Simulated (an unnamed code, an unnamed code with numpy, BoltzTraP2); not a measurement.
# KAgBr2 (invented, alpha-NaFeO2 type): Seebeck coefficient, 300 K against p-type doping, fitted and tested on a withheld row

System: KAgBr2 (invented, alpha-NaFeO2 type), 1 K, 1 Ag and 2 Br in the cell, space group R-3m. Cell as run: a = 7.367, b = 7.367, c = 7.367 Å, angles 34.0, 34.0, 34.0°, 4 atoms. From the study “KAgBr2 (invented, alpha-NaFeO2 type): band edges, effective masses and transport”.

Method: DFT PBEsol, scalar-relativistic, plane waves, PAW (unnamed code). Settings shared by all rows: cutoff 420 eV. At 300 K and 1e18 cm⁻³ the holes give a Lorenz number of 2.20e-8 V²/K², against 1.86e-8 for one parabolic band: non-parabolic or further bands raise it, and so does an edge that the interpolation resolves poorly, so the value is rough. Semilocal functionals usually give gaps that are too small, and light masses that are too light along with them. Spin–orbit coupling is left out, which can shift and split bands of the heavier elements. The structure was built on a prototype and is not known to exist; its stability against other structures was not tested.

Boltzmann transport in rigid bands with a constant relaxation time, without phonon drag. Mean of the diagonal.

The table, with one value held back:

```tsv
p-type doping (cm⁻³)	Seebeck coefficient, 300 K (μV/K)
1.000e17	870.5
1.000e18	672.2
3.000e18	577.7
1.000e19	474.6
3.000e19	381.8
1.000e20	?
3.000e20	205.5
1.000e21	137.7
```

Q: What Seebeck coefficient, 300 K should the row at p-type doping = 1.000e20 cm⁻³ hold? Fit a suitable law to the other rows.

**Law.** For a non-degenerate semiconductor the Seebeck coefficient moves by (k/e) ln 10 = 198 μV/K for each decade of carriers, a straight line in log10 n. Only rows with |S| over 200 μV/K (a picked bound, near the onset of degeneracy) and past any maximum of |S| are used. In symbols, S = c0 + c1 log10 n, with Seebeck coefficient, 300 K in μV/K.

**Fit.** Least squares on 6 rows: the means are 18.7385 for log10 n and 530.383 for the value; the sums about the means are Sxx = 7.27229 and Sxy = -1397.52. So c1 = Sxy/Sxx = -192.171 and c0 = 530.383 − c1 × 18.7385 = 4131.38.

```tsv
p-type doping (cm⁻³)	log10 n	computed	fit	computed − fit
1.000e17	17	870.5	864.47	6.03
1.000e18	18	672.2	672.30	-0.10
3.000e18	18.477	577.7	580.64	-2.94
1.000e19	19	474.6	480.13	-5.53
3.000e19	19.477	381.8	388.47	-6.67
3.000e20	20.477	205.5	196.29	9.21
```

The slope is -192 μV/K a decade, 97 % of the non-degenerate 198.

**Prediction.** At p-type doping = 1.000e20 cm⁻³, log10 n = 20, so the law predicts 287.96 μV/K. The computed value is 284.3 μV/K, 3.66 below the prediction (1.3 % of it). The row lies between fitted rows, so this is an interpolation. The miss is smaller than the rms residual of the fit, 5.84.

Wall times in the study that this comes from, which may hold more runs than are used here (unnamed code, PBEsol, KAgBr2, 4 atoms, cutoff 420 eV), all on 2 threads of AMD EPYC 9R45 (Zen 5), shared host:

| run | k-mesh | dense mesh | runs | wall time |
| --- | --- | --- | --- | --- |
| SCF | 6×6×6 | – | 1 | 1.3 s |
| cell relaxation | 6×6×6 | – | 1 | 8.1 s |
| cell relaxation | 9×9×9 | – | 2 | 9.2 to 10 s each |
| SCF | 9×9×9 | – | 1 | 2.9 s |
| SCF, dense-mesh levels and bands, from a saved state | 9×9×9 | 18×18×18 | 1 | 16 s |
| SCF and states at listed k-points, from a saved state | 9×9×9 | – | 1 | 6 s |

[Launcher and loader lines and one remark on files are left out of these logs.]

[Logs are printed without paths, hosts, clocks, repeated set-up lines and the standing remarks that a program may print on its own settings, such as how far it seeks lower states.]

[Hosts, paths, dates, database ids (printed as entryN), source tags and the programs' standing remarks are cut or masked in the printed files.]
